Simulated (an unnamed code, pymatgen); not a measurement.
## Zn3InN: calculated diffraction lines

Space group Pm-3m (no. 221), a = 4.2217 Å.

```
site  atom    x    y    z
  1a    In    0    0    0
  3c    Zn    0  1/2  1/2
  1b     N  1/2  1/2  1/2
```

The structure is made up (other elements in a known structure type) and was relaxed with DFT (PBEsol) in that symmetry; it need not be stable.

Q: Which lines appear with Cu Kα (mean) X-rays, λ = 1.54184 Å between 0° and 120°, and how strong are they (lines of intensity 1 or more; no thermal factor)?

| 2θ (°) | d (Å) | I | hkl |
| --- | --- | --- | --- |
| 21.044 | 4.2217 | 2.8 | 100 |
| 29.932 | 2.9852 | 9.2 | 110 |
| 36.877 | 2.4374 | 100.0 | 111 |
| 42.842 | 2.1108 | 57.0 | 200 |
| 48.200 | 1.8880 | 1.5 | 210 |
| 53.141 | 1.7235 | 3.2 | 211 |
| 62.195 | 1.4926 | 35.3 | 220 |
| 70.545 | 1.3350 | 1.3 | 310 |
| 74.551 | 1.2729 | 35.6 | 311 |
| 78.481 | 1.2187 | 11.5 | 222 |
| 86.199 | 1.1283 | 1.6 | 321 |
| 93.847 | 1.0554 | 5.8 | 400 |
| 101.565 | 0.9951 | 1.0 | 411, 330 |
| 105.496 | 0.9685 | 18.2 | 331 |
| 109.503 | 0.9440 | 20.2 | 420 |

The strongest lines are 111 at 36.88°, 200 at 42.84° and 311 at 74.55°. These are simulated lines (pymatgen; kinematic powder X-ray diffraction, neutral independent atoms without anomalous dispersion, Lorentz-polarisation factor of an unpolarised beam without monochromator).

Intensity goes as |F|² × multiplicity × Lorentz-polarisation factor, with F = Σ f exp(−B s²) × Σ exp 2πi(hx + ky + lz) over the elements, s = sin θ/λ (f in electrons):

| hkl | s (Å⁻¹) | In: f·T × phase sum | Zn: f·T × phase sum | N: f·T × phase sum | abs F | m | LP | I |
| --- | --- | --- | --- | --- | --- | --- | --- | --- |
| 111 | 0.205 | 39.36 × (1.00) | 24.11 × (3.00) | 4.48 × (-1.00) | 107.2 | 8 | 17.3 | 100.0 |
| 331 | 0.516 | 24.96 × (1.00) | 14.22 × (3.00) | 1.90 × (-1.00) | 65.7 | 24 | 2.8 | 18.2 |
| 321 | 0.443 | 27.61 × (1.00) | 16.19 × (-1.00) | 2.16 × (1.00) | 13.6 | 48 | 2.9 | 1.6 |

For 111, |F| is 92 % of what all atoms in phase would give; for 321 it is 17 %.

Give the powder pattern for neutrons of λ = 2.41 Å (absorption by In left out), 2θ from 0° to 90° (lines of intensity 0.1 or more; no thermal factor).

| 2θ (°) | d (Å) | I | hkl |
| --- | --- | --- | --- |
| 33.169 | 4.2217 | 44.5 | 100 |
| 47.615 | 2.9852 | 23.2 | 110 |
| 59.258 | 2.4374 | 25.0 | 111 |
| 69.621 | 2.1108 | 100.0 | 200 |
| 79.322 | 1.8880 | 44.3 | 210 |
| 88.720 | 1.7235 | 19.8 | 211 |

The strongest lines are 200 at 69.62°, 100 at 33.17° and 210 at 79.32°. These are simulated lines (pymatgen; kinematic powder neutron diffraction, constant wavelength, bound coherent scattering lengths of natural elements, Lorentz factor 1/(sin² θ cos θ), nuclear scattering alone).

Scattering powers: In Z = 49, b = 4.065 fm, Zn Z = 30, b = 5.68 fm and N Z = 7, b = 9.36 fm.

Natural In absorbs thermal neutrons strongly, which the calculation leaves out; a real measurement needs a thin or isotope-enriched sample.

Run times and hardware (Zn3InN), all on 4 threads of AMD EPYC 9R14 (Zen 4), shared host:

| program | run | level | atoms | k-mesh | cutoff | wall time |
| --- | --- | --- | --- | --- | --- | --- |
| pymatgen | X-ray powder pattern | – | – | – | – | 1.4 s |
| pymatgen | neutron powder pattern | – | – | – | – | 1.4 s |
| unnamed code | cell relaxation | PBEsol | 5 | 7×7×7 | 420 eV | 4.1 s |

[Logs are printed without paths, hosts, clocks, repeated set-up lines and the standing remarks that a program may print on its own settings, such as how far it seeks lower states.]

[A formula made up here can match a known compound.]
